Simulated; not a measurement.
# Slab bands of 1T-BiTeBr, 2 layers, part 2 of 3

Wanted: the bands of 1T-BiTeBr, 2 layers, and its levels against the vacuum.

Plane-wave DFT, PBE-D3(BJ), built-in PAW (the session's first sound run).

So far. Step 2 (Relaxing the slab): The lattice constant a goes from 4.296 to 4.277 Å.

### Step 3. Bands and layer weights

This step: plane-wave DFT, PBE, built-in PAW.

The bands of the relaxed layer, with projections on the atoms.

The cell differs from the one that the last finished run ended in (c 49.972 → 27.163 Å).

input.yaml

```yaml
crystal:
  lattice:
    - [4.2774868007, 0.0, 0.0]
    - [-2.1387434003, 3.7044122337, 0.0]
    - [0.0, 0.0, 27.1625712729]
  atoms:
    - { symbol: Br, position: [0.6666666667, 0.3333333333, 0.3129306101] }
    - { symbol: Bi, position: [0.0, 0.0, 0.3804754221] }
    - { symbol: Te, position: [0.3333333333, 0.6666666667, 0.4454994306] }
    - { symbol: Br, position: [0.6666666667, 0.3333333333, 0.5547100763] }
    - { symbol: Bi, position: [0.0, 0.0, 0.6220546027] }
    - { symbol: Te, position: [0.3333333333, 0.6666666667, 0.6870693899] }
kpoints:
  mp_grid: { grid: [12, 12, 1] }
  band_path:
    path: [[0, 0, 0], [0.5, 0, 0], [0.33333333, 0.33333333, 0], [0, 0, 0]]
    npoints: 24
hamiltonian:
  xc: pbe
scf:
  occupations: { method: fermi_dirac, width: 0.05 }
  convergence: { dr2_threshold: 1.0e-09 }
efield:
  axis: 3
  dipole_correction: true
  ramp_position: 0.97
  ramp_width: 0.06
output:
  fatbands: true
  dos: { projected: true, e_range: [-8, 5] }
  write_potential: true
  write_density: true
  volumetric_format: npy
  elf: true
```

Launch:

```
$ dft run input.yaml --threads 4 --pin off --max-ram 6144MiB --backend cpu --events-out ev --progress --plain --runs-dir out
```

Numbers of over 12 decimals in the logs are rounded to 6 here.

What it wrote:

```text
[...]
Crystal: 6 atoms, lattice volume = 430.407 Å³
Basis set: ecut = 420 eV, 8365 PW (Γ)
Bands: 46, of which v1, the nominal top of the filled ones, is band 38 counted from 1 (37 counted from 0)
Symmetry: 6 space group operations
[...]
k-points: 19 of 144 (time reversal used)
[...]
SCF iter   1: F=—  HF=-44322.317634 eV  |F-HF|=—  |Δ(HF+E_count)|=         —  Δρ=1.66e-3  dr2=8.97e-2  ethr=1.77e-3  p=0.157 e·Å  D=6.61e-2 V/Å  ΔV_dip=-1.79 eV  dr2_dipole=2.44e-2  V_vac-E_F(+/−)=4.30/6.09 eV  ⟨swp⟩=13.1  Hψ=4746  notcnv=0
efield: sawtooth ramp at fractional position 0.9700 (set: `efield.ramp_position`, or a place that a band, a saddle search or an elastic batch's reference lends), width 0.0600; the density the first Hamiltonian is built on has a dipole p = 0.157 e·Å; the dipole correction subtracts the counter field D = 6.61e-2 V/Å, which shifts the + side's vacuum level by -1.79 eV against the − side's; the planar-averaged density in the ramp window peaks in size at 7.0e-6 e/Å³
[...]
SCF iter   2: F=—  HF=-44322.329569 eV  |F-HF|=—  |Δ(HF+E_count)|=   1.19e-2  Δρ=2.01e-3  dr2=1.67e-1  ethr=1.18e-4  p=0.085 e·Å  D=3.59e-2 V/Å  ΔV_dip=-0.98 eV  dr2_dipole=8.53e-2  V_vac-E_F(+/−)=4.65/5.63 eV  ⟨swp⟩=3.5  Hψ=1712  notcnv=0  defer=36
[...]
SCF iter  11: F=-44322.309178 eV  HF=-44322.309178 eV  |F-HF|=1.02e-10  |Δ(HF+E_count)|=   1.20e-9  Δρ=1.67e-7  dr2=3.17e-10  ethr=1.32e-12  p=0.135 e·Å  D=5.66e-2 V/Å  ΔV_dip=-1.54 eV  dr2_dipole=4.80e-11  V_vac-E_F(+/−)=4.38/5.91 eV  ⟨swp⟩=11.6  Hψ=2716  notcnv=0
SCF 1 converged in 11 iterations: F = -44322.309178 eV  dr2 = 3.17e-10
[...]
NSCF: frozen V_eff on 73 k-points
efield: sawtooth ramp at fractional position 0.9700 (kept from the solve that this one continues, or follows in the run), width 0.0600; the density the first Hamiltonian is built on has a dipole p = 0.135 e·Å; the dipole correction subtracts the counter field D = 5.66e-2 V/Å, which shifts the + side's vacuum level by -1.54 eV against the − side's; the planar-averaged density in the ramp window peaks in size at 4.8e-6 e/Å³
[...]
SCF converged after 11 iterations
Free energy (F): -44322.309178 eV
[...]
Internal energy: -44322.309176 eV  (E = F + TS)
E sigma→0 (E₀):  -44322.309177 eV
Entropy (-TS):   -0.000002 eV (-0.000 meV/atom)
Fermi energy:    0.703040 eV
Dipole field:    D = 0.056651 V/Å  (p = 0.134748 e·Å, saw-weighted, corrected)
Work function:   Φ+ = 4.3756 eV   Φ− = 5.9144 eV
Levels:          The Fermi level and band energies are counted from a zero that moves with the ramp; work functions are not
[...]
--- Band table (eV; the first three rows and the last of 19) ---
  k-point 0: bands = [... 34 lower, -0.8204, -0.0987, -0.0987, -0.0696, 1.1447, 1.8635, 1.9848, 1.9848, ... 4 higher]
  k-point 1: bands = [... 34 lower, -0.8691, -0.3782, -0.1562, 0.0898, 1.4415, 1.9748, 2.0963, 2.2059, ... 4 higher]
  k-point 2: bands = [... 34 lower, -0.8794, -0.6295, -0.2885, 0.0775, 1.6005, 2.3513, 2.3589, 2.4981, ... 4 higher]
  k-point 18: bands = [... 34 lower, -1.2049, -1.1381, -0.8199, -0.3379, 2.2197, 3.0967, 3.2594, 3.3566, ... 4 higher]
```

It took 98 s on 4 threads of Arm Neoverse N1, shared host; peak memory 1.4 GiB.

In the SCF lines HF is the Harris–Foulkes energy and dr2 the Hartree energy of the density residual, in eV; the loop may stop once dr2 is under the threshold and the program's other checks hold. Hψ counts applications of the Hamiltonian.

This step gave:

| Item | Value |
| --- | --- |
| dipole along the normal | 0.1347 e·Å |
| gap along the path | 1.016 eV |
| smallest direct gap along the path | 1.195 eV |
| step between the vacuum levels | -1.539 eV |
| ionisation energy, upper face | 4.950 eV |
| electron affinity, upper face | 3.934 eV |
| ionisation energy, lower face | 6.489 eV |
| gap, the smaller of path and mesh | 1.016 eV |

The density of states has structure finer than the step of the table below, so its rows give means over 0.5 eV, whole bins alone (the curve runs from -8 to 2.43 eV). Peaks (eV: height): -4.06: 12.1, -2.82: 15.3, -1.74: 19.3, -1.42: 10.2, -1.03: 10.2, 1.94: 14.9, 2.36: 11.7.

Table of density of states by energy, zero at the Fermi level of the run, which the smearing sets inside the gap; means over each step:

```
energy (eV)  density of states (states/eV a cell)
       -5.5                                     0
       -5.0                                  2.20
       -4.5                                  3.23
       -4.0                                  6.07
       -3.5                                  5.24
       -3.0                                  6.06
       -2.5                                  6.82
       -2.0                                  5.42
       -1.5                                  7.95
       -1.0                                  4.34
       -0.5                                 0.944
        0.0                                     0
        0.5                                0.0905
        1.0                                  1.54
        1.5                                  4.12
        2.0                                  6.04
```

Projected DOS per atom over height of the atomic layer and energy from the Fermi level. Layers: Br Bi Te Br Bi Te from below.

Values in states/eV, 22 rows by 6 columns, each cell a mean:
```
0.32 1.68 0.76 0.46 2.49 1.48
0.13 0.64 0.26 0.35 1.93 0.98
0.03 0.14 0.03 0.27 1.48 0.63
0.00 0.02 0.01 0.04 0.27 0.10
0.00 0.00 0.00 0.00 0.00 0.00
0.00 0.00 0.00 0.00 0.00 0.00
0.46 0.36 1.10 0.04 0.01 0.04
1.39 0.61 2.39 0.24 0.08 0.31
2.14 0.30 2.36 0.94 0.50 1.72
1.03 0.13 0.42 1.10 0.55 2.13
1.86 0.49 0.39 1.86 0.30 2.30
2.15 1.05 0.71 1.02 0.24 0.43
1.19 0.87 0.60 1.68 0.56 0.36
0.77 0.80 0.64 2.18 1.01 0.64
0.27 0.33 0.29 1.23 0.81 0.48
0.01 0.02 0.05 0.91 0.85 0.53
0.00 0.00 0.00 0.06 0.06 0.04
0.00 0.00 0.00 0.00 0.00 0.00
0.00 0.00 0.00 0.00 0.00 0.00
0.00 0.00 0.00 0.00 0.00 0.00
0.00 0.00 0.00 0.00 0.00 0.00
0.00 0.00 0.00 0.00 0.00 0.00
```
Columns: height of the atomic layer (Å) from 8.5 to 18.7 (not evenly spaced); rows upwards: energy from the Fermi level (eV) from -7.96 to 2.35.

Shares of the projected weight; 6 atomic layers. Electronic bands along the path, in eV, zero at the Fermi level of the run, which the smearing sets inside the gap:

```
  point  band 35  band 36  band 37  band 38  band 39  band 40  band 41  band 42
      Γ    -1.52    -0.80    -0.80    -0.77     0.44     1.16     1.28     1.28
halfway    -1.69    -1.56    -1.14    -0.83     0.95     1.84     1.90     2.23
      M    -2.16    -1.76    -1.36    -1.30     1.22     2.05     2.15     2.16
halfway    -2.03    -1.74    -1.49    -1.09     1.74     1.93     2.36     2.68
      K    -1.91    -1.84    -1.52    -1.04     1.52     2.39     2.56     2.65
halfway    -1.67    -1.46    -1.40    -0.71     1.47     1.63     2.25     2.30
      Γ    -1.52    -0.80    -0.80    -0.77     0.44     1.16     1.28     1.28
```

Of the projections kept (top two layers, bottom two layers, interior), the largest for each band there; the rest of the weight can lie on other orbitals:

| point | band 35 | band 36 | band 37 | band 38 | band 39 | band 40 | band 41 | band 42 |
| --- | --- | --- | --- | --- | --- | --- | --- | --- |
| Γ | top two layers 0.94 | interior 0.73 | interior 0.73 | interior 0.66 | top two layers 0.81 | bottom two layers 0.74 | top two layers 0.94 | top two layers 0.94 |
| M | top two layers 0.64 | bottom two layers 0.51 | interior 0.53 | interior 0.56 | top two layers 0.81 | bottom two layers 0.63 | top two layers 0.88 | top two layers 0.71 |
| K | top two layers 0.55 | bottom two layers 0.53 | interior 0.55 | bottom two layers 0.54 | top two layers 0.77 | top two layers 0.81 | bottom two layers 0.63 | top two layers 0.86 |
| Γ | top two layers 0.94 | interior 0.73 | interior 0.73 | interior 0.66 | top two layers 0.81 | bottom two layers 0.74 | top two layers 0.94 | top two layers 0.94 |

Surface states, by row:

| point | level (eV from the Fermi level) | share on the top two layers | share on the bottom two layers |
| --- | --- | --- | --- |
| Γ | -2.289 | 0.05302 | 0.8616 |
| Γ | -2.105 | 7.55e-5 | 0.9857 |
| Γ | -2.105 | 7.55e-5 | 0.9857 |
| Γ | -1.804 | 0.8518 | 0.05603 |
| Γ | -1.523 | 0.9374 | 3.47e-4 |
| Γ | -1.523 | 0.9374 | 3.47e-4 |
| Γ | 1.282 | 0.9389 | 0.008006 |
| Γ | 1.282 | 0.9389 | 0.008006 |
| M | 2.153 | 0.8822 | 0.02776 |

Electrostatic potential energy in the ca plane at fractional y = 0.000, with atoms of Bi within 0.2 Å of it. With pseudopotentials it is smooth inside the atoms' cores, unlike the true potential.

Ten even steps from '0' (-72 eV) to '9' (6 eV), each cell a mean:
```
99999999999999999999986000168999999999986100
99999999999999999999997522589999999999997522
99999999999999999999998877899999999999998877
99999999999999999999999999999999999999999999
99999999999999999999999999999999999999999999
99999999999999999999999999999899999999999999
99999999999999999999999999999999999999999999
99999999999999999999999888999999999999999888
99999999999999999999998755789999999999998755
99999999999999999999986200379999999999987200
99999999999999999999985000168999999999985000
```
Columns run along c (16.0 Å, from fractional 0.05 to 0.64 of the cell; values clipped at the 3rd and 97th percentile), rows up along a (4.3 Å). Atoms in or near the plane, at fractional coordinates: Bi at (0.38, 0.00), Bi at (0.62, 0.00).

ELF in the ca plane at fractional y = 0.000, with atoms of Bi within 0.2 Å of it. It is the smooth field of the valence electrons, not physical close to the nuclei.

Ten even steps from '0' (0.00) to '9' (0.77), each cell a mean:
```
00000000000000025631145311000000024641145311
00000000000000013555454322100000013555454322
00000000000123322345544555420012322345544555
00000000001367864222345788741026764222345788
00000000013579997311247888851038997411246888
00000000013589998411147888861148998410147888
00000000012478986211246788851037886311246788
00000000001245642234445677630014542234445677
00000000000011112455544443210001112455544443
00000000000000014552354321000000014553244321
00000000000000025632235310000000025632235310
```
Columns run along c (16.0 Å, from fractional 0.12 to 0.71 of the cell), rows up along a (4.3 Å). Atoms in or near the plane, at fractional coordinates: Bi at (0.38, 0.00), Bi at (0.62, 0.00).

Valence density in the ca plane at fractional y = 0.000, with atoms of Bi within 0.2 Å of it. It is the smooth field of the valence electrons, not physical close to the nuclei.

Values in e/Å³, 6 rows by 16 columns, each cell a mean:
```
0.0 0.0 0.0 0.0 0.0 0.1 1.7 3.9 0.3 0.0 0.0 0.0 0.2 3.7 2.0 0.1
0.0 0.0 0.0 0.0 0.0 0.1 0.2 0.4 0.2 0.1 0.0 0.1 0.1 0.4 0.3 0.1
0.0 0.0 0.0 0.0 0.1 0.2 0.1 0.1 0.2 0.2 0.1 0.2 0.2 0.1 0.1 0.2
0.0 0.0 0.0 0.0 0.1 0.2 0.1 0.1 0.2 0.2 0.1 0.1 0.2 0.1 0.2 0.2
0.0 0.0 0.0 0.0 0.0 0.1 0.4 0.9 0.2 0.1 0.0 0.0 0.1 0.9 0.5 0.1
0.0 0.0 0.0 0.0 0.0 0.1 2.2 5.1 0.4 0.0 0.0 0.0 0.3 4.8 2.6 0.1
```
Columns run along c (16.0 Å, from fractional 0.12 to 0.71 of the cell), rows up along a (4.3 Å). Atoms in or near the plane, at fractional coordinates: Bi at (0.38, 0.00), Bi at (0.62, 0.00).

The gap is 1.02 eV, with the valence edge 4.95 eV and the conduction edge 3.93 eV under the upper vacuum level. Spin-orbit coupling is still left out here.

### Step 4. With spin-orbit coupling

This step: plane-wave DFT, PBE, fully relativistic PAW with spin-orbit coupling.

Heavy atoms split their bands by spin-orbit coupling, so the bands are run again with fully relativistic files.

input.yaml, the sections that differ from step 3:

```yaml
hamiltonian:
  xc: pbe
  pseudopotentials: { kind: paw_fr }
magnetization:
  noncollinear: true
  spin_orbit: true
scf:
  occupations: { method: fermi_dirac, width: 0.05 }
  convergence: { dr2_threshold: 1.0e-08 }
output:
  fatbands: true
  write_potential: true
  write_density: true
  volumetric_format: npy
kpoints:
  mp_grid: { grid: [12, 12, 1] }
  band_path:
    path: [[0, 0, 0], [0.5, 0, 0], [0.33333333, 0.33333333, 0], [0, 0, 0]]
    npoints: 14
# crystal, efield: as in step 3
```

What it wrote:

```text
[...]
non-collinear run that drives no moment, with spin-orbit: no starting moment large enough to seed its density (crystal.atoms[].spin), no starting occupations that ask for one, no magnetisation constraint and no magnetic field, so the semilocal B_xc is pinned to zero
Crystal: 6 atoms, lattice volume = 430.407 Å³
Basis set: ecut = 420 eV, 8365 PW (Γ)
Bands: 92, of which v1, the nominal top of the filled ones, is band 76 counted from 1 (75 counted from 0)
Symmetry: 6 space group operations + 6 with time reversal
[...]
k-points: 19 of 144 (time reversal used)
Projection manifold: j_resolved (fully-relativistic pseudo-atomic orbitals)
[...]
SCF iter   1: F=—  HF=-44412.315805 eV  |F-HF|=—  |Δ(HF+E_count)|=         —  Δρ=1.39e-2  dr2=2.22e0  dr2_m=0.00e0 (ungated)  ethr=2.97e-3  |M|=0.00e0 ∫|m|=0.00e0 μB  |m|>n=0.0e0 m-floor=0.0e0 τ_xc=0.0e0  β_m=0.30  p=-0.000 e·Å  D=-6.21e-7 V/Å  ΔV_dip=0.00 eV  dr2_dipole=2.16e-1  V_vac-E_F(+/−)=5.28/5.28 eV  ⟨swp⟩=1.6  Hψ=11207  notcnv=0
[...]
spin=Noncollinear: Resta preconditioning applied to the charge; magnetization (m_x, m_y, m_z) channels mix plain (no charge-response kernel on spin).
SCF iter   2: F=—  HF=-44411.862542 eV  |F-HF|=—  |Δ(HF+E_count)|=   4.53e-1  Δρ=8.36e-3  dr2=5.78e-1  dr2_m=0.00e0 (ungated)  ethr=2.92e-3  |M|=0.00e0 ∫|m|=0.00e0 μB  |m|>n=0.0e0 m-floor=0.0e0 τ_xc=0.0e0  β_m=0.40  p=0.131 e·Å  D=5.51e-2 V/Å  ΔV_dip=-1.50 eV  dr2_dipole=7.05e-3  V_vac-E_F(+/−)=4.75/6.24 eV  ⟨swp⟩=3.3  Hψ=3297  notcnv=0  defer=22
[...]
SCF iter  13: F=-44411.784334 eV  HF=-44411.784334 eV  |F-HF|=6.69e-9  |Δ(HF+E_count)|=   1.14e-9  Δρ=4.82e-7  dr2=5.98e-9  dr2_m=0.00e0 (ungated)  ethr=1.32e-11  |M|=0.00e0 ∫|m|=0.00e0 μB  |m|>n=0.0e0 m-floor=0.0e0 τ_xc=0.0e0  p=0.149 e·Å  D=6.25e-2 V/Å  ΔV_dip=-1.70 eV  dr2_dipole=2.05e-9  V_vac-E_F(+/−)=4.53/6.22 eV  ⟨swp⟩=14.6  Hψ=6588  notcnv=0
SCF 1 converged in 13 iterations: F = -44411.784334 eV  dr2 = 5.98e-9
[...]
SCF converged after 13 iterations
Magnetization: |M| = 0.0000 μB,  M = (+0.0000, +0.0000, +0.0000) μB
Absolute magnetization: 0.0000 μB (∫|m|)
  site 0: m = (+0.0000, +0.0000, +0.0000) μB, |m| = 0.0000 μB  (R = 1.27 Å)
  site 1: m = (+0.0000, +0.0000, +0.0000) μB, |m| = 0.0000 μB  (R = 1.25 Å)
  site 2: m = (+0.0000, +0.0000, +0.0000) μB, |m| = 0.0000 μB  (R = 1.25 Å)
  site 3: m = (+0.0000, +0.0000, +0.0000) μB, |m| = 0.0000 μB  (R = 1.27 Å)
  site 4: m = (+0.0000, +0.0000, +0.0000) μB, |m| = 0.0000 μB  (R = 1.25 Å)
  site 5: m = (+0.0000, +0.0000, +0.0000) μB, |m| = 0.0000 μB  (R = 1.25 Å)
Free energy (F): -44411.784334 eV
[...]
Internal energy: -44411.782602 eV  (E = F + TS)
E sigma→0 (E₀):  -44411.783468 eV
Entropy (-TS):   -0.001732 eV (-0.289 meV/atom)
Fermi energy:    0.451611 eV
Dipole field:    D = 0.062514 V/Å  (p = 0.148695 e·Å, saw-weighted, corrected)
Work function:   Φ+ = 4.5266 eV   Φ− = 6.2247 eV
[...]
--- Band table (eV; the first three rows and the last of 19) ---
  k-point 0: bands = [... 72 lower, 0.1013, 0.1013, 0.2258, 0.2258, 0.5074, 0.5074, 1.1507, 1.1507, ... 12 higher]
  k-point 1: bands = [... 72 lower, -0.1816, -0.0397, 0.2253, 0.2876, 0.6383, 0.8078, 1.4045, 1.4654, ... 12 higher]
  k-point 2: bands = [... 72 lower, -0.4674, -0.3078, 0.1625, 0.1947, 0.9542, 1.1161, 1.7290, 1.8859, ... 12 higher]
  k-point 18: bands = [... 72 lower, -0.8768, -0.8301, -0.3444, -0.2710, 1.5916, 2.2872, 2.5392, 2.6057, ... 12 higher]
```

Wall time 8.8 min (4 threads); peak memory 3.6 GiB; 35 min of CPU time.

This step gave:

| Quantity | Value |
| --- | --- |
| energy at zero smearing | -44411.7835 eV |
| dipole along the normal | 0.1487 e·Å |
| gap along the path | 0.1373 eV |
| smallest direct gap along the path | 0.1895 eV |
| step between the vacuum levels | -1.698 eV |
| ionisation energy, upper face | 4.659 eV |
| electron affinity, upper face | 4.522 eV |
| ionisation energy, lower face | 6.357 eV |
| gap, the smaller of path and mesh | 0.1373 eV |

Shares of the projected weight; 6 atomic layers. The electronic bands at the labelled points (eV, zero at the Fermi level of the run, which the smearing sets inside the gap):

```csv
point,band 73,band 74,band 75,band 76,band 77,band 78,band 79,band 80
Γ,-0.35,-0.35,-0.23,-0.23,0.06,0.06,0.70,0.70
halfway,-1.02,-0.93,-0.47,-0.46,0.61,0.99,1.49,1.79
M,-1.21,-1.21,-0.85,-0.85,1.06,1.06,1.84,1.84
halfway,-1.31,-1.16,-0.87,-0.73,1.21,1.57,1.99,2.27
K,-1.33,-1.28,-0.80,-0.72,1.14,1.84,2.09,2.15
halfway,-1.14,-1.09,-0.49,-0.40,0.94,1.21,1.69,1.91
Γ,-0.35,-0.35,-0.23,-0.23,0.06,0.06,0.70,0.70
```

Of the projections kept (top two layers, bottom two layers, interior), the largest for each band there; the rest of the weight can lie on other orbitals:

```csv
point,band 73,band 74,band 75,band 76,band 77,band 78,band 79,band 80
Γ,interior 0.54,interior 0.54,interior 0.80,interior 0.80,top two layers 0.63,top two layers 0.63,bottom two layers 0.61,bottom two layers 0.61
M,bottom two layers 0.59,bottom two layers 0.59,interior 0.59,interior 0.59,top two layers 0.83,top two layers 0.83,bottom two layers 0.59,bottom two layers 0.59
K,interior 0.48,interior 0.60,bottom two layers 0.60,bottom two layers 0.56,top two layers 0.78,top two layers 0.83,top two layers 0.76,bottom two layers 0.56
Γ,interior 0.54,interior 0.54,interior 0.80,interior 0.80,top two layers 0.63,top two layers 0.63,bottom two layers 0.61,bottom two layers 0.61
```

Surface states, by row:

| point | level (eV from the Fermi level) | share on the top two layers | share on the bottom two layers |
| --- | --- | --- | --- |
| Γ | -1.697 | 0.01913 | 0.9355 |
| Γ | -1.697 | 0.01913 | 0.9355 |
| Γ | -1.57 | 2.42e-5 | 0.9927 |
| Γ | -1.57 | 2.42e-5 | 0.9927 |
| Γ | -0.9382 | 0.967 | 1.68e-4 |
| Γ | -0.9382 | 0.967 | 1.68e-4 |
| Γ | 1.522 | 0.8949 | 0.02052 |
| Γ | 1.522 | 0.8949 | 0.02052 |

The gap is 0.14 eV, with the valence edge 4.66 eV and the conduction edge 4.52 eV under the upper vacuum level.

[end of part 2 of 3]

[Logs are printed without paths, hosts, clocks, repeated set-up lines and the standing remarks that a program may print on its own settings, such as how far it seeks lower states.]

[Hosts, paths, dates, database ids (printed as entryN), source tags and the programs' standing remarks are cut or masked in the printed files.]

[Maps of the electrostatic potential energy from the program leave out the sawtooth potential of an applied field or a dipole correction, so their vacuum need not be flat; planar profiles and work functions include it.]
